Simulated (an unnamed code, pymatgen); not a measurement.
## EuSn2Pb2, a series: strain component zz

Space group I4/mmm (no. 139), a = 4.6709 Å, c = 14.5224 Å.

```csv
site,atom,x,y,z
4d,Pb,1/2,0,1/4
2a,Eu,0,0,0
4e,Sn,1/2,1/2,0.0967
```

A made-up structure: cell and coordinates come from a PBEsol relaxation of a made-up starting structure.

The pattern is calculated, not measured: kinematic powder X-ray diffraction, neutral independent atoms without anomalous dispersion, Lorentz-polarisation factor of an unpolarised beam without monochromator (pymatgen; isotropic B of 0.36 Å² (Pb), 0.35 Å² (Eu) and 0.52 Å² (Sn)). The library's third form-factor coefficient of Sn was corrected from 2.118 to 2.78.

Radiation: X-rays of λ = 0.4592 Å; lines of intensity 0.5 or more. The frame has x along a, y in the ab plane and z along c*. The series: strain component zz, fractional coordinates held.

Lines within 0.002° are merged and each list is scaled to its strongest, cut at its first lines and, in the strained lists, at 1. Unstrained pattern:

| 2θ (°) | d (Å) | I | hkl |
| --- | --- | --- | --- |
| 3.624 | 7.2612 | 12.3 | 002 |
| 5.920 | 4.4466 | 1.2 | 101 |
| 7.252 | 3.6306 | 13.6 | 004 |
| 7.833 | 3.3613 | 14.3 | 103 |
| 8.760 | 3.0064 | 100.0 | 112 |
| 10.682 | 2.4665 | 21.9 | 105 |
| 10.785 | 2.4431 | 27.0 | 114 |
| 10.887 | 2.4204 | 7.5 | 006 |
| 11.284 | 2.3355 | 40.3 | 200 |
| 11.855 | 2.2233 | 3.5 | 202 |
| 13.426 | 1.9642 | 11.9 | 204 |
| 13.508 | 1.9523 | 10.1 | 116 |
| 13.751 | 1.9180 | 6.5 | 213 |
| 13.911 | 1.8960 | 4.6 | 107 |
| 14.533 | 1.8153 | 5.7 | 008 |
| 15.562 | 1.6959 | 15.0 | 215 |
| 15.704 | 1.6807 | 10.8 | 206 |
| 15.984 | 1.6514 | 15.1 | 220 |
| 16.395 | 1.6103 | 1.5 | 222 |
| 16.596 | 1.5909 | 2.2 | 118 |
| 17.571 | 1.5032 | 5.6 | 224 |
| 17.823 | 1.4822 | 1.5 | 303 |

Strain +0.005: cell a = 4.6709 Å, b = 4.6709 Å, c = 14.5950 Å, α = 90.00°, β = 90.00°, γ = 90.00°; space group I4/mmm.

| 2θ (°) | I | hkl |
| --- | --- | --- |
| 3.606 | 12.4 | 002 |
| 5.917 | 1.2 | 101 |
| 7.216 | 13.8 | 004 |
| 7.815 | 14.3 | 103 |
| 8.752 | 100.0 | 112 |
| 10.644 | 22.1 | 105 |
| 10.761 | 27.1 | 114 |
| 10.832 | 7.5 | 006 |
| 11.284 | 40.2 | 200 |
| 11.849 | 3.5 | 202 |
| 13.406 | 11.9 | 204 |
| 13.464 | 10.1 | 116 |
| 13.740 | 6.5 | 213 |
| 13.853 | 4.7 | 107 |
| 14.460 | 5.7 | 008 |
| 15.536 | 15.0 | 215 |
| 15.666 | 10.9 | 206 |
| 15.984 | 15.1 | 220 |
| 16.390 | 1.5 | 222 |
| 16.533 | 2.3 | 118 |
| 17.556 | 5.6 | 224 |
| 17.814 | 1.5 | 303 |
| 17.902 | 4.3 | 217 |
| 18.251 | 26.6 | 312 |
| 18.379 | 11.3 | 208 |
| 19.242 | 3.8 | 305 |

Strain +0.01: cell a = 4.6709 Å, b = 4.6709 Å, c = 14.6676 Å, α = 90.00°, β = 90.00°, γ = 90.00°; space group I4/mmm.

```
2θ (°)      I  hkl
 3.588   12.5  002
 5.914    1.2  101
 7.180   13.9  004
 7.796   14.4  103
 8.745  100.0  112
10.606   22.2  105
10.737   27.2  114
10.778    7.6  006
11.284   40.1  200
11.844    3.5  202
13.387   11.9  204
13.421   10.2  116
13.729    6.5  213
13.795    4.7  107
14.388    5.8  008
15.509   15.1  215
15.629   10.9  206
15.984   15.0  220
16.387    1.5  222
16.469    2.3  118
17.541    5.6  224
17.806    1.5  303
17.857    4.3  217
18.247   26.6  312
18.322   11.3  208
19.221    3.8  305
```

Strain +0.02: cell a = 4.6709 Å, b = 4.6709 Å, c = 14.8129 Å, α = 90.00°, β = 90.00°, γ = 90.00°; space group I4/mmm.

| 2θ (°) | I | hkl |
| --- | --- | --- |
| 3.553 | 12.7 | 002 |
| 5.909 | 1.2 | 101 |
| 7.109 | 14.1 | 004 |
| 7.760 | 14.5 | 103 |
| 8.731 | 100.0 | 112 |
| 10.531 | 22.5 | 105 |
| 10.672 | 7.8 | 006 |
| 10.689 | 27.4 | 114 |
| 11.284 | 39.9 | 200 |
| 11.833 | 3.5 | 202 |
| 13.335 | 10.3 | 116 |
| 13.349 | 11.9 | 204 |
| 13.682 | 4.8 | 107 |
| 13.709 | 6.5 | 213 |
| 14.246 | 5.9 | 008 |
| 15.458 | 15.2 | 215 |
| 15.555 | 11.0 | 206 |
| 15.984 | 15.0 | 220 |
| 16.345 | 2.3 | 118 |
| 16.379 | 1.5 | 222 |
| 17.512 | 5.6 | 224 |
| 17.769 | 4.4 | 217 |
| 17.790 | 1.5 | 303 |
| 18.210 | 11.5 | 208 |
| 18.240 | 26.5 | 312 |
| 19.179 | 3.8 | 305 |

At strain +0.02, 112 at 8.760° moves to 8.731°; 200 at 11.284° hardly moves; 114 at 10.785° moves to 10.689°; 312 at 18.254° moves to 18.240°. The space group is kept, so lines move without splitting. A line shifts by Δ(2θ) = −2 tan θ Δd/d, more at high angle for equal Δd/d.

Measured cost of this study's runs, whether or not they are used above (EuSn2Pb2), all on 4 threads of Intel Xeon Platinum 8488C (Sapphire Rapids), shared host:

| program | run | level | atoms | k-mesh | cutoff | runs | wall time |
| --- | --- | --- | --- | --- | --- | --- | --- |
| pymatgen | X-ray powder pattern | – | – | – | – | 4 | 1.2 s each |
| unnamed code | cell relaxation | PBEsol, spin-polarised | 5 | 8×8×8 | 420 eV | 1 | 2.1 min |

[Logs are printed without paths, hosts, clocks, repeated set-up lines and the standing remarks that a program may print on its own settings, such as how far it seeks lower states.]

[A formula made up here can match a known compound.]
